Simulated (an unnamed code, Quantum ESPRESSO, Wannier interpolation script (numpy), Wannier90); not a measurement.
# Do two codes agree on the Hall response of free-standing triangular W monolayer, spacing 2.74 A?, part 2 of 2

Aim: run one cell of free-standing triangular W monolayer, spacing 2.74 A through two programs and see how far the Hall conductivities agree.

unnamed code, and Quantum ESPRESSO with Wannier90; PBE, plane waves, spinors with spin–orbit coupling; Wannier interpolation.

So far. Step 4 (Sums over the zone): On the meshes from coarse to fine the spin Hall component z:xy at 300 K reads -1.058, -1.068 and -1.068 (hbar/e) e²/h. The last step changes it by under 1 %, so at the Fermi energy the sum has settled for this model. Step 5 (Self-consistent run, Quantum ESPRESSO): The moments are lost.

**9. Interpolation on dense meshes**

Level of this step: Wannier interpolation of PBE plane-wave DFT on spinors with spin-orbit coupling, PseudoDojo norm-conserving fully relativistic potentials; rigid bands, intrinsic parts; majority spin along the axis (Wannier interpolation script (numpy)).

The same sums are made on Wannier90's model.

A script takes Wannier90's subspace and gauge as they are, with no iterations of its own, and reads the exact spin matrices. Pairs of states closer than 0.02 eV are damped in the spin and orbital sums (the key broadening serves the optics alone). Meshes are rounded to multiples of the Wannier mesh, and the results are averaged over the point group, which imposes its zeros and equalities. The key l_leaves_out drops the listed p shells from the orbital operator. The cell holds 14.0 Å along the normal, vacuum included. Logs give S/cm of that cell; tables and results give the sheet's conductance, and components with a current or field along the normal have no meaning. The axis is that of the majority spin, which the programs print as a positive magnetization.

The input, berry.in:

```
seed = w
model = wannier90
reduce_mesh = true
fermi_energy = -0.40359
temperature = 300
threads = 2
electrons = 6
meshes = 66 66 1  150 150 1  222 222 1
outer_window = -7.26 30.81
frozen_window = -7.26 2.6
l_leaves_out = 2  # p shells of the metals
broadening = 0.2
```

Started as:

```
$ python berry.py berry.in
```

Output:

```text
Wannier interpolation of Berry-phase quantities

 bands 81, functions 18, k-points 36 (6 6 1), neighbours 8
 states in the outer window: 60 to 80; frozen: 10 to 10
 subspace: Omega_I = 19.6800 A^2 [...]; least singular value of the projections 4.93e-02; [...]; share on the trial orbitals 0.9769
 total spread 32.8505 A^2
   n      centre (A)                     spread (A^2)
   1    0.0000    0.0000    7.0000     2.2943
   2    0.0000    0.0000    7.0000     2.2943
   3    0.0000    0.0000    7.0000     2.5517
   4    0.0000    0.0000    7.0000     2.5516
   5    0.0000    0.0000    7.0000     2.7994
   6    0.0000    0.0000    7.0000     2.7994
[...]
sums are averaged over 48 operations of the point group (24 with time reversal)
 Fermi level of the model for 6 electrons at 300 K: -0.4181 eV (-14 meV from the typed one)
 model ready after 1 s

 anomalous Hall conductivity at the Fermi level (S/cm)
   mesh            T = 0: yz          zx          xy    |  T: yz          zx          xy       seconds   points summed
   66   66    1          0.0         0.0         0.0  |         0.0         0.0         0.0       1.1      4356
  150  150    1          0.0         0.0         0.0  |         0.0         0.0         0.0       0.7      2340
  222  222    1          0.0         0.0         0.0  |         0.0         0.0         0.0       1.2      4788
 mesh 66 66 1: spin Hall z:xy x:yz y:zx    -294.6      -5.6       3.6; orbital    1180.9    -344.3     357.1; Nernst   0.000   0.000   0.000
 mesh 150 150 1: spin Hall z:xy x:yz y:zx    -294.3      -5.7       3.7; orbital    1181.1    -344.1     357.7; Nernst   0.000   0.000   0.000
 mesh 222 222 1: spin Hall z:xy x:yz y:zx    -294.5      -5.8       3.7; orbital    1181.2    -344.0     357.8; Nernst   0.000   0.000   0.000
 largest part removed by the averaging on the shifted mesh 66 66 1 (noise of model and mesh): ahc 0, shc 0, ohc 2

 at the Fermi level, T = 300 K: states below 6.000, density of states 1.402 /eV a cell
[...]
plasma energies xx yy zz (eV):    5.406    5.406    0.000
[...]
spin Hall conductivity ((hbar/e) S/cm); rows current, columns field
   x         0.0        0.0        0.0
             0.0        0.0       -5.8
             0.0       -3.7        0.0
   y         0.0        0.0        5.8
             0.0        0.0        0.0
             3.7        0.0        0.0
   z         0.0     -294.5        0.0
           294.5        0.0        0.0
             0.0        0.0        0.0
 orbital (atom-centred) Hall conductivity ((hbar/e) S/cm); rows current, columns field
   x         0.0        0.0        0.0
             0.0        0.0     -344.0
             0.0     -357.8        0.0
   y         0.0        0.0      344.0
             0.0        0.0        0.0
           357.8        0.0        0.0
   z         0.0     1181.2        0.0
         -1181.2        0.0        0.0
             0.0        0.0        0.0
[...]
done after 4 s
```

Elapsed: 4.4 s, on 2 threads of Arm Neoverse V2, shared host; peak memory 0.2 GiB.

The model follows the run's bands within 1.5 eV of the Fermi energy to 12 meV r.m.s. and 47 meV at worst, inside the 50 and 400 meV that were set as limits.

On the meshes from coarse to fine the spin Hall component z:xy at 300 K reads -1.065, -1.064 and -1.064 (hbar/e) e²/h. The last step changes it by under 1 %, so at the Fermi energy the sum has settled for this model.

**10. Side by side**

Potentials: norm-conserving in the unnamed code, norm-conserving in Quantum ESPRESSO (the same PseudoDojo files). Cutoffs 810 and 857.2 eV, self-consistent meshes 9×9×1 and 9×9×1, smearing 0.05 and 0.05 eV.

```csv
quantity,unnamed code,Quantum ESPRESSO
spin Hall conductivity ((hbar/e) e²/h),-1.068,-1.064
"miss along the path near the Fermi energy, r.m.s. (eV)",0.006883,0.0125
```

The runs together. The spin Hall conductivity by shift of the Fermi energy, zero at the neutral filling; values in (hbar/e) e²/h:

```csv
shift of the Fermi energy (eV),unnamed code,Quantum ESPRESSO
-1.50,0.813,0.864
-1.40,0.865,0.925
-1.30,1.01,1.06
-1.20,0.769,0.742
-1.10,-1.76,-1.69
-1.00,-2.74,-2.88
-0.90,-1.21,-1.25
-0.80,-0.807,-0.786
-0.65,-1.01,-0.958
-0.55,-1.30,-1.24
-0.45,-1.43,-1.40
-0.35,-1.47,-1.45
-0.25,-1.36,-1.35
-0.15,-1.23,-1.23
-0.05,-1.12,-1.11
0.00,-1.07,-1.06
0.05,-1.01,-1.01
0.15,-0.907,-0.911
0.25,-0.793,-0.801
0.35,-0.623,-0.628
0.45,-0.228,-0.26
0.55,0.169,0.129
0.65,0.672,0.634
0.80,1.36,1.37
0.90,1.52,1.56
1.00,1.32,1.35
1.10,0.839,0.833
1.20,0.086,0.078
1.30,-0.731,-0.658
1.40,-0.919,-0.864
1.50,-0.807,-0.803
```

**11. Size in conductance quanta**

The log gives -294.5 (ħ/e) × S/cm for a cell 14.00 Å high. A sheet's conductance is that value times the height: -294.5 S/cm × 14.00×10⁻⁸ cm = -4.123×10⁻⁵ S. One quantum is e²/h = 3.874×10⁻⁵ S, so the sheet carries -1.064 (ħ/e) × e²/h, whatever the vacuum.

**12. Summary of results**

```
spin Hall conductivity, unnamed          : -1.068 (hbar/e) e²/h
spin Hall conductivity, Quantum ESPRESSO : -1.064 (hbar/e) e²/h
```

The spin Hall conductivities, -1.07 and -1.06, differ by 0.37 % of the larger. Over the scan the two curves (z:xy) lie furthest apart at a shift of -1.00 eV (-2.74 against -2.88), which is 4.7 % of the larger curve's peak. Both models are summed by one script on like meshes, so this tests the states and the Wannier functions, not the sum. The spin operators differ too: projected for the unnamed code, exact for Quantum ESPRESSO. The orbital Hall values in the logs, 4.18 and 4.27, use the same shells but different trial orbitals. Only the intrinsic part is computed; wherever there are carriers, scattering adds side-jump and skew parts of either sign. The typed moments were lost or fell under 0.15 μB, so the values are those of a state taken as non-magnetic. The atoms were not relaxed.

[Logs and program files are shortened in this print: banners, set-up blocks, solver, clock and traceback lines can be left out without a mark of their own.]

[Logs are printed without paths, hosts, clocks, repeated set-up lines and the standing remarks that a program may print on its own settings, such as how far it seeks lower states.]

[Hosts, paths, dates, database ids (printed as entryN), source tags and the programs' standing remarks are cut or masked in the printed files.]

[Where a cell is said to come from a database of computed structures, the database is the Materials Project.]

[Lattice constants of own cells that a recipe calls measured were typed without a cited source.]

[This study's Quantum ESPRESSO runs used version 7.5.]
